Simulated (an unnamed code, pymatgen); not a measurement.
# Diffraction from K3Al with Sc in place of Al

```cif
data_sample
_cell_length_a 8.26152
_cell_length_b 8.26152
_cell_length_c 6.51783
_cell_angle_alpha 90.0000
_cell_angle_beta 90.0000
_cell_angle_gamma 120.0000
_space_group_name_H-M_alt 'P6_3/mmc'
_space_group_IT_number 194
loop_
_space_group_symop_operation_xyz
  'x,y,z'
  '-x,-y,-z'
  'x-y,x,z+1/2'
  '-x+y,-x,-z+1/2'
  '-y,x-y,z'
  'y,-x+y,-z'
  '-x,-y,z+1/2'
  'x,y,-z+1/2'
  '-x+y,-x,z'
  'x-y,x,-z'
  'y,-x+y,z+1/2'
  '-y,x-y,-z+1/2'
  '-y,-x,-z+1/2'
  'y,x,z+1/2'
  '-x,-x+y,-z'
  'x,x-y,z'
  '-x+y,y,-z+1/2'
  'x-y,-y,z+1/2'
  'y,x,-z'
  '-y,-x,z'
  'x,x-y,-z+1/2'
  '-x,-x+y,z+1/2'
  'x-y,-y,-z'
  '-x+y,y,z'
loop_
_atom_site_label
_atom_site_type_symbol
_atom_site_fract_x
_atom_site_fract_y
_atom_site_fract_z
_atom_site_occupancy
  K1 K 0.17962 0.35924 0.250000 1
  Al1 Al 0.333333 0.666667 0.750000 1
```

The structure is made up (other elements in a known structure type) and was relaxed with DFT (PBE) in that symmetry; it need not be stable.

The pattern is calculated, not measured: kinematic powder X-ray diffraction, neutral independent atoms without anomalous dispersion, Lorentz-polarisation factor of an unpolarised beam without monochromator (pymatgen; no thermal factor).

Radiation: Fe Kα (mean) X-rays, λ = 1.93735 Å; lines of intensity 0.5 or more. Sites are counted in the order of the table. The series: Sc in place of Al, at the fixed cell. At x = 0.4 the mixed sites hold 0.6 Al, 0.4 Sc (multiplicity 2), and the other members scale with x.

The cell is held, so positions stay and only intensities move (strongest line of each pattern = 100).

```
2θ (°)  hkl  x = 0    0.1    0.4
 15.56  100    0.6    0.8    1.6
 23.20  101    6.8    5.6    2.8
 27.12  110    0.8    0.6   <0.5
 31.42  200   24.4   24.4   24.4
 34.58  002   26.0   26.0   25.9
 35.98  201  100.0  100.0  100.0
 41.98  210    3.2    3.0    2.3
 47.42  202   14.7   14.7   14.7
 51.25  301    3.2    3.1    2.9
 55.48  212    2.6    2.4    1.8
 55.55  103    0.5   <0.5   <0.5
 55.94  220   15.9   15.9   16.0
```

Among lines that reach an intensity of 2 and stay in both lists, at x = 0.4 101 falls most (6.8 to 2.8). Each list is scaled to its own strongest line, so a change of that line moves all others; ratios of lines are what counts.

The contrast between Al and Sc is 8 electrons for X-rays and 8.84 fm for neutrons (3.449 and 12.29 fm).

**Question.** A further sample has I(220) = 15.97 and I(101) = 3.61. What is x?

The ratio I(220)/I(101) runs 2.350 at 0, 2.852 at 0.1, 5.687 at 0.4. The sample's 4.424 interpolates to 0.291 on a logarithmic scale of the ratio; the value used was 0.3.

The same ends with neutrons of λ = 1.594 Å (no thermal factor), 2θ from 5° to 50°, the lines of either list (24 at most); a dash means not among the strongest:

| 2θ (°) | hkl | x = 0 | 0.4 |
| --- | --- | --- | --- |
| 12.79 | 100 | 1.4 | 7.7 |
| 19.04 | 101 | 1.0 | 5.0 |
| 22.25 | 110 | - | 4.5 |
| 25.75 | 200 | 21.6 | 21.6 |
| 28.31 | 002 | 25.0 | 24.8 |
| 29.45 | 201 | 100.0 | 100.0 |
| 31.18 | 102 | 0.5 | 2.7 |
| 34.28 | 210 | 2.1 | 0.0 |
| 36.30 | 112 | - | 3.6 |
| 37.22 | 211 | 1.0 | 9.4 |
| 38.64 | 202 | 20.3 | 20.2 |
| 39.05 | 300 | 0.0 | 1.2 |
| 41.69 | 301 | 4.3 | 2.7 |
| 45.04 | 212 | 2.6 | 0.0 |
| 45.09 | 103 | 0.2 | 1.0 |
| 45.40 | 220 | 28.0 | 28.4 |
| 47.36 | 310 | 0.5 | 1.7 |
| 48.93 | 302 | 0.0 | 1.6 |
| 49.65 | 311 | - | 3.1 |

Wall times in the study that this comes from, which may hold more runs than are used here (K3Al), all on 4 threads of AMD EPYC 9B45 (Zen 5), shared host:

| program | run | level | atoms | k-mesh | cutoff | runs | wall time |
| --- | --- | --- | --- | --- | --- | --- | --- |
| pymatgen | X-ray powder pattern | – | – | – | – | 4 | 0.76 to 0.79 s each |
| pymatgen | neutron powder pattern | – | – | – | – | 2 | 0.76 to 0.77 s each |
| unnamed code | cell relaxation | PBE | 8 | 4×4×4 | 420 eV | 1 | 4.6 s |

[Logs are printed without paths, hosts, clocks, repeated set-up lines and the standing remarks that a program may print on its own settings, such as how far it seeks lower states.]

[A formula made up here can match a known compound.]
